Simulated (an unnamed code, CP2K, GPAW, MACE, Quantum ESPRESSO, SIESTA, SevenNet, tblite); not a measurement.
## Quantum ESPRESSO on random rock-salt alloy of CaS and PbS (64 atoms): settings compared

How far do other settings of Quantum ESPRESSO move the forces in random rock-salt alloy of CaS and PbS (64 atoms)? One run of the same program serves as the yardstick.

Program: Quantum ESPRESSO 7.5. Level of theory: the method is named at each step. Results are calculated unless marked as measured.

## 1. The structure

The cell holds 64 atoms: 24 Ca, 32 S and 8 Pb. Cell: a = 11.503 Å, b = 11.503 Å, c = 11.503 Å, α = 90.0°, β = 90.0°, γ = 90.0°. It derives from CaS (rock-salt), repeated 2×2×2. Rock-salt CaS, 2 x 2 x 2 conventional cells, 8 of 32 Ca sites given to Pb at random (x = 0.250), lattice by Vegard's rule (a = 5.752 Å); not relaxed, displaced by a Gaussian of 0.02 Å. Then every atom was moved at random, 0.02 Å r.m.s. a Cartesian component.

The yardstick, on the same geometry:

| Item | Value |
| --- | --- |
| method | Kohn-Sham DFT, PBE, SSSP efficiency 1.3.0 pseudopotentials, plane waves (Quantum ESPRESSO 7.5); sssp-pbe-1.3.0-efficiency, cutoffs 45/360 Ry, Γ point |
| r.m.s. force component | 0.2982 eV/Å |
| longest force | 1.12 eV/Å |
| pressure | 2.061 GPa |
| gap (highest filled to lowest empty level) | 1.903 eV |
| time | 5.4 min on 4 MPI ranks of Arm Neoverse V2, shared host |
| CPU time | 22 min |

## 2. PBE, sssp-1.3.0-efficiency, 45/360 Ry, rmm-davidson

Method: Kohn-Sham DFT, PBE, SSSP efficiency 1.3.0 pseudopotentials, plane waves.

The input, pw.in:

```
&control
  calculation = 'scf'
  pseudo_dir = './pseudo'
  outdir = './tmp'
  disk_io = 'none'
  tprnfor = .true.
  tstress = .true.
/
&system
  ibrav = 0
  nat = 64
  ntyp = 3
  ecutwfc = 45
  ecutrho = 360
  nosym = .true.
  occupations = 'smearing'
  smearing = 'fd'
  degauss = 0.003675
/
&electrons
  conv_thr = 3.2e-07
  electron_maxstep = 100
  mixing_beta = 0.2
  mixing_mode = 'local-TF'
  diagonalization = 'rmm-davidson'
/
ATOMIC_SPECIES
Ca 40.078 Ca.upf
S 32.060 S.upf
Pb 207.200 Pb.upf
CELL_PARAMETERS angstrom
11.50300 0.00000 0.00000
0.00000 11.50300 0.00000
0.00000 0.00000 11.50300
ATOMIC_POSITIONS crystal
Ca 0.00158 0.00806 0.00216
S 0.25291 0.00489 0.00109
Pb 0.99820 0.25331 0.24927
S 0.25199 0.25106 0.25080
Ca 0.24725 0.99627 0.25193
S 0.99989 0.99992 0.24963
Ca 0.24738 0.24595 0.99999
S 0.99800 0.24900 0.00108
Pb 0.00367 0.99827 0.49561
S 0.24532 0.99752 0.49532
Ca 0.99657 0.24747 0.75295
S 0.24546 0.25109 0.74767
Ca 0.25016 0.99780 0.74444
S 0.99538 0.00024 0.74873
Pb 0.25205 0.24956 0.49954
S 0.99874 0.25178 0.49803
Ca 0.99795 0.49468 0.00387
S 0.24737 0.50232 0.99785
Ca 0.99498 0.74809 0.25021
S 0.25347 0.74769 0.24836
Ca 0.24917 0.49984 0.24997
S 0.00420 0.50060 0.25211
Pb 0.25056 0.75457 0.00339
S 0.99901 0.75407 0.00143
Pb 0.99509 0.49964 0.49815
S 0.25579 0.50014 0.50292
Ca 0.00190 0.74871 0.75088
S 0.24811 0.75147 0.75019
Ca 0.24728 0.49987 0.75183
S 0.99971 0.49633 0.74813
Ca 0.25167 0.75183 0.50181
S 0.00143 0.75148 0.49571
Ca 0.50284 0.00235 0.99901
S 0.74525 0.00146 0.99966
Pb 0.50015 0.24958 0.24780
S 0.74825 0.25033 0.24797
Ca 0.74814 0.00109 0.25207
S 0.49993 0.99960 0.24894
Ca 0.74997 0.24881 0.00267
S 0.49258 0.24978 0.00026
Ca 0.49485 0.99827 0.49574
S 0.75051 0.00071 0.49860
Ca 0.50001 0.24957 0.74831
S 0.75572 0.25162 0.75084
Ca 0.74514 0.00210 0.74937
S 0.50143 0.00099 0.74841
Ca 0.74684 0.25139 0.50157
S 0.49525 0.24926 0.49847
Ca 0.50237 0.50073 0.99974
S 0.75118 0.49855 0.00296
Ca 0.50197 0.74904 0.25490
S 0.74793 0.74920 0.24701
Pb 0.75084 0.49744 0.25114
S 0.49482 0.49999 0.24874
Ca 0.75562 0.74967 0.00195
S 0.49982 0.75453 0.00090
[... 4 atom lines left out ...]
Pb 0.75322 0.50250 0.74618
S 0.49900 0.50226 0.74654
Ca 0.75174 0.75396 0.50093
S 0.49939 0.74707 0.50079
K_POINTS gamma
```

Launch:

```console
OMP_NUM_THREADS=1 mpirun -np 4 pw.x -in pw.in > output.txt
```

Output:

```text
Program PWSCF
     gamma-point specific algorithms are used
     one sub-group per band group will be used
     scalapack distributed-memory algorithm (size of sub-group:  2*  2 procs)
     Parallelization info
     sticks:   dense  smooth     PW     G-vecs:    dense   smooth      PW
     Min        3382    1693    421               296197   104801   13074
     Max        3384    1696    426               296204   104808   13076
     Sum       13533    6777   1693              1184799   419213   52299
     bravais-lattice index     =            0
     lattice parameter (alat)  =      21.7375  a.u.
     unit-cell volume          =   10271.4075 (a.u.)^3
     number of atoms/cell      =           64
     number of atomic types    =            3
     number of electrons       =       544.00
     number of Kohn-Sham states=          326
     kinetic-energy cutoff     =      45.0000  Ry
     charge density cutoff     =     360.0000  Ry
     scf convergence threshold =      3.2E-07
     mixing beta               =       0.2000
     number of iterations used =            8  local-TF  mixing
     Exchange-correlation= SLA  PW   PBX  PBC
                           (   1   4   3   4   0   0   0)
     crystal axes: (cart. coord. in units of alat)
               a(1) = (   1.000000   0.000000   0.000000 )
               a(2) = (   0.000000   1.000000   0.000000 )
               a(3) = (   0.000000   0.000000   1.000000 )
     reciprocal axes: (cart. coord. in units 2 pi/alat)
               b(1) = (  1.000000  0.000000  0.000000 )
               b(2) = (  0.000000  1.000000  0.000000 )
               b(3) = (  0.000000  0.000000  1.000000 )
     PseudoPot. # 1 for Ca:
     Pseudo is Ultrasoft + core correction, Zval = 10.0
     PseudoPot. # 2 for S :
     Pseudo is Ultrasoft + core correction, Zval =  6.0
     PseudoPot. # 3 for Pb:
     Pseudo is Projector augmented-wave + core cor, Zval = 14.0
     atomic species   valence    mass     pseudopotential
     Ca               10.00    40.07800     Ca( 1.00)
     S                 6.00    32.06000     S ( 1.00)
     Pb               14.00   207.20000     Pb( 1.00)
     No symmetry found
   Cartesian axes
     number of k points=     1  Fermi-Dirac smearing, width (Ry)=  0.0037
                       cart. coord. in units 2pi/alat
        k(    1) = (   0.0000000   0.0000000   0.0000000), wk =   2.0000000
     Dense  grid:   592400 G-vectors     FFT dimensions: ( 135, 135, 135)
     Smooth grid:   209607 G-vectors     FFT dimensions: (  96,  96,  96)
     Initial potential from superposition of free atoms
     starting charge     543.8490, renormalised to     544.0000
     Starting wfcs are  440 randomized atomic wfcs
     Self-consistent Calculation
     iteration #  1     ecut=    45.00 Ry     beta= 0.20
     Threshold (ethr) on eigenvalues was too large:
     Diagonalizing with lowered threshold
     total energy              =   -9542.29760007 Ry
     estimated scf accuracy    <       3.45946460 Ry
     iteration #  2     ecut=    45.00 Ry     beta= 0.20
     total energy              =   -9541.34131913 Ry
     estimated scf accuracy    <       2.51981166 Ry
     iteration #  3     ecut=    45.00 Ry     beta= 0.20
     RMM-DIIS diagonalization
     total energy              =   -9541.74561102 Ry
     estimated scf accuracy    <       0.20716855 Ry
     iteration #  4     ecut=    45.00 Ry     beta= 0.20
     RMM-DIIS diagonalization
     total energy              =   -9541.76645606 Ry
     estimated scf accuracy    <       0.14826595 Ry
     iteration #  5     ecut=    45.00 Ry     beta= 0.20
     total energy              =   -9541.83798022 Ry
     estimated scf accuracy    <       0.04583769 Ry
     iteration #  6     ecut=    45.00 Ry     beta= 0.20
     RMM-DIIS diagonalization
     total energy              =   -9541.83487687 Ry
     estimated scf accuracy    <       0.02282714 Ry
[...]
RMM-DIIS diagonalization
[...]
RMM-DIIS diagonalization
[...]
RMM-DIIS diagonalization
[...]
c_bands:  4 eigenvalues not converged
[...]
RMM-DIIS diagonalization
     total energy              =   -9541.83870486 Ry
[...]
iteration # 24     ecut=    45.00 Ry     beta= 0.20
     RMM-DIIS diagonalization
     total energy              =   -9541.83870516 Ry
     estimated scf accuracy    <       0.00000051 Ry
     iteration # 25     ecut=    45.00 Ry     beta= 0.20
     total energy              =   -9541.83870543 Ry
     estimated scf accuracy    <       0.00000041 Ry
     iteration # 26     ecut=    45.00 Ry     beta= 0.20
     RMM-DIIS diagonalization
     End of self-consistent calculation
          k = 0.0000 0.0000 0.0000 ( 26150 PWs)   bands (ev):
   -33.1043 -33.0556 -33.0522 -33.0476 -33.0037 -33.0005 -32.9909 -32.9862
   -32.9620 -32.9588 -32.9510 -32.9074 -32.9050 -32.8987 -32.8526 -32.8431
   -32.8383 -32.8076 -32.8000 -32.7860 -32.7472 -32.7370 -32.7068 -32.6394
   -14.1434 -14.1344 -14.1247 -14.1012 -14.0927 -14.0886 -14.0816 -14.0800
   -14.0786 -14.0766 -14.0699 -14.0660 -14.0575 -14.0500 -14.0431 -14.0421
   -14.0360 -14.0323 -14.0274 -14.0258 -14.0222 -14.0195 -14.0116 -14.0060
[...]
11.1579  11.1917  11.2110  11.2437  11.2698  11.2874  11.3082  11.3169
    11.3257  11.3437  11.3513  11.3711  11.3823  11.3985  11.4242  11.4332
    11.4543  11.4734  11.4983  11.5051  11.5251  11.5353  11.5482  11.5778
    11.5880  11.6191  11.6264  11.6485  11.6614  11.6681
     the Fermi energy is     8.1946 ev
!    total energy              =   -9541.83870530 Ry
     estimated scf accuracy    <       0.00000024 Ry
     smearing contrib. (-TS)   =      -0.00000000 Ry
     internal energy E=F+TS    =   -9541.83870530 Ry
     The total energy is F=E-TS. E is the sum of the following terms:
     one-electron contribution =    -976.51063430 Ry
     hartree contribution      =     728.86920853 Ry
     xc contribution           =    -914.11322088 Ry
     ewald contribution        =   -2552.48260531 Ry
     one-center paw contrib.   =   -5827.60145334 Ry
     convergence has been achieved in  26 iterations
     Forces acting on atoms (cartesian axes, Ry/au):
     atom    1 type  1   force =    -0.00407809   -0.01840796   -0.00623176
     atom    2 type  2   force =    -0.00632763    0.01450129   -0.00338901
     atom    3 type  3   force =     0.00775334   -0.00951364    0.01048884
     atom    4 type  2   force =    -0.00904710   -0.00295011   -0.02496177
     atom    5 type  1   force =     0.00538340    0.00654136   -0.01036786
     atom    6 type  2   force =    -0.00273750   -0.01697259   -0.02363429
[...]
atom   62 type  2   force =    -0.01472789   -0.00432568    0.00706732
     atom   63 type  1   force =    -0.00079871   -0.00298104   -0.00299218
     atom   64 type  2   force =     0.00653758    0.00811421    0.00154673
     Total force =     0.160751     Total SCF correction =     0.001133
     Computing stress (Cartesian axis) and pressure
          total   stress  (Ry/bohr**3)                   (kbar)     P=       20.67
   0.00013980  -0.00000025  -0.00000050           20.56       -0.04       -0.07
  -0.00000025   0.00013781  -0.00000003           -0.04       20.27       -0.00
  -0.00000050  -0.00000003   0.00014393           -0.07       -0.00       21.17
     Message from routine punch:
     Nothing written, as per user request (disk_io='none')
```

The job ended after 4.8 min (4 MPI ranks of Arm Neoverse V2, shared host; peak memory 3.6 GiB).

Banners, paths, timers and routine set-up lines are dropped from the logs unmarked, and long logs keep their key lines alone; longer cuts are marked.

Compared with the plane-wave run:

```
r.m.s. force component                           : 0.2983 eV/Å
r.m.s. difference of force components            : 0.3 meV/Å
longest difference of force vectors              : 0.987 meV/Å
force difference over r.m.s. force               : 0.1007 %
slope of forces against the reference's          : 1
correlation of force components                  : 1
gap (highest filled to lowest empty level) : 1.903 eV
gap difference                                   : 0 eV
pressure                                         : 2.067 GPa
pressure difference                              : 0.0057 GPa
energy less the same-level run's                 : 0 meV/atom
r.m.s. force difference from the same-level run  : 0.3 meV/Å
```

Length of the force difference by element (eV/Å):

| element | atoms | mean | most |
| --- | --- | --- | --- |
| Ca | 24 | 6.0e-4 | 0.001 |
| Pb | 8 | 6.0e-4 | 8.0e-4 |
| S | 32 | 3.0e-4 | 6.0e-4 |

Levels nearest the highest filled one (eV from it): -1.36, -1.17, -1.13, -1.13, -0.98, -0.98, -0.98, -0.90, -0.46, -0.10, -0.04, 0.00, 1.90, 1.91, 1.93, 2.28, 2.29, 2.33, 2.59, 2.61, 2.64, 2.67, 2.68, 2.70.

A closer look about Ca5, picked at random: 9 atoms, nearest first, numbered in the order of the input, with positions taken from that point.

| atom | x | y | z | distance (Å) | bonds | Fx | Fy | Fz (eV/Å) |
| --- | --- | --- | --- | --- | --- | --- | --- | --- |
| Ca5 | 0.00 | 0.00 | 0.00 | 0.00 | 6 | 0.14 | 0.17 | -0.27 |
| S10 | -0.02 | 0.01 | 2.80 | 2.80 | 6 | 0.90 | -0.49 | 0.18 |
| S6 | -2.85 | 0.04 | -0.03 | 2.85 | 6 | -0.07 | -0.44 | -0.61 |
| S20 | 0.07 | -2.86 | -0.04 | 2.86 | 6 | -0.19 | 0.14 | 0.77 |
| S2 | 0.07 | 0.10 | -2.89 | 2.89 | 6 | -0.16 | 0.37 | -0.09 |
| S38 | 2.91 | 0.04 | -0.03 | 2.91 | 6 | -0.02 | -0.52 | 0.09 |
| S4 | 0.05 | 2.93 | -0.01 | 2.93 | 6 | -0.23 | -0.08 | -0.64 |
| Pb9 | -2.80 | 0.02 | 2.80 | 3.96 | 6 | -0.46 | 0.11 | 0.28 |
| Pb23 | 0.04 | -2.78 | -2.86 | 3.99 | 6 | 0.00 | -0.15 | -0.20 |

Forces lie 0.10 % from the reference's, at 0.88 times its CPU time.

Within one program, basis, potentials and functional, energies share a zero. Each run against its twin at the usual cutoff or grid and solver:

| run | twin | Δ energy (meV/atom) | Δ force, r.m.s. (meV/Å) | CPU time over the twin's |
| --- | --- | --- | --- | --- |
| QE PBE, sssp-1.3.0-efficiency, 45/360 Ry, rmm-davidson | sssp-1.3.0-efficiency, 45/360 Ry | 0 | 0.3 | 0.88 |

## 3. Summary of results

```json
{
  "force difference from the reference": "QE PBE, sssp-1.3.0-efficiency, 45/360 Ry, rmm-davidson, 0.10 %",
  "its CPU time": "19 min"
}
```

What this shows: With the reference's own potentials and cutoffs, another solver or threshold moves forces by 0.10 % (QE PBE, sssp-1.3.0-efficiency, 45/360 Ry, rmm-davidson). PBE gaps agree with the reference's 1.90 eV within 0.001 eV. These are spacings on the run's k-points, which needn't hold the band edges. The reference's pressure holds the uncorrected Pulay stress of its 45 Ry basis, so small pressure differences, and their order, may be the reference's own error. The host structure and its lattice constant were typed by rule, without a check against the phase diagram. The reference's pressure of 2.1 GPa belongs to a cell and atoms that aren't relaxed at this level. The electronic-structure runs sample only Γ, in a cell whose shortest periodic width is 12 Å. Spin–orbit coupling is left out, which matters for the levels of the heavy elements.

[Also dropped from logs without a mark: logging warnings of Python, and SIESTA's first energy breakdown and zero terms.]

[Logs are printed without paths, hosts, clocks, repeated set-up lines and the standing remarks that a program may print on its own settings, such as how far it seeks lower states.]

[Hosts, paths, dates, database ids (printed as entryN), source tags and the programs' standing remarks are cut or masked in the printed files.]
